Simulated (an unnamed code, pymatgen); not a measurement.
## From a powder pattern to the unit cell

Radiation: neutrons of λ = 2.41 Å (absorption by In left out). One phase. Its formula is Zn3InN. Its calculated density is 7.17 g/cm³.

Simulated with pymatgen: kinematic powder neutron diffraction, constant wavelength, bound coherent scattering lengths of natural elements, Lorentz factor 1/(sin² θ cos θ), nuclear scattering alone; no thermal factor. Listed are lines of intensity 0.1 or more between 0° and 90°.

2θ in degrees (relative intensity): 33.169 (44), 47.615 (23), 59.258 (25), 69.621 (100), 79.322 (44), 88.720 (20)

**Task.** Index the lines, give the cell and say what the absences tell of the space group.

Take 1/d² = (2 sin θ/λ)² for each line. The values are whole multiples N of one number, 0.056109 Å⁻², so the metric is cubic with N = h² + k² + l².

| 2θ (°) | 1/d² (Å⁻²) | N | hkl | a = d√N (Å) |
| --- | --- | --- | --- | --- |
| 33.169 | 0.05611 | 1 | 100 | 4.2217 |
| 47.615 | 0.11222 | 2 | 110 | 4.2216 |
| 59.258 | 0.16833 | 3 | 111 | 4.2217 |
| 69.621 | 0.22444 | 4 | 200 | 4.2217 |
| 79.322 | 0.28054 | 5 | 210 | 4.2217 |
| 88.720 | 0.33665 | 6 | 211 | 4.2217 |

Cell: a = 4.2217 Å; volume 75.2 Å³.

In the true structure no condition holds for general hkl: the lattice is primitive. The space group sets no further condition on zones or rows. Absences alone leave P23, Pm-3, P432, P-43m and Pm-3m; intensities must choose among them.

Z = ρV/(1.6605 M) = 7.17 × 75.2/(1.6605 × 325.05) = 1.00, so Z = 1.

The structure behind the pattern is Zn3InN in Pm-3m (no. 221):

| site | atom | x | y | z |
| --- | --- | --- | --- | --- |
| 1a | In | 0 | 0 | 0 |
| 3c | Zn | 0 | 1/2 | 1/2 |
| 1b | N | 1/2 | 1/2 | 1/2 |

The structure is made up (other elements in a known structure type) and was relaxed with DFT (PBEsol) in that symmetry; it need not be stable.

Measured cost of the runs behind these results (Zn3InN), all on 4 threads of AMD EPYC 9R14 (Zen 4), shared host:

| program | run | level | atoms | k-mesh | cutoff | wall time |
| --- | --- | --- | --- | --- | --- | --- |
| pymatgen | neutron powder pattern | – | – | – | – | 1.4 s |
| unnamed code | cell relaxation | PBEsol | 5 | 7×7×7 | 420 eV | 4.1 s |

[A formula made up here can match a known compound.]
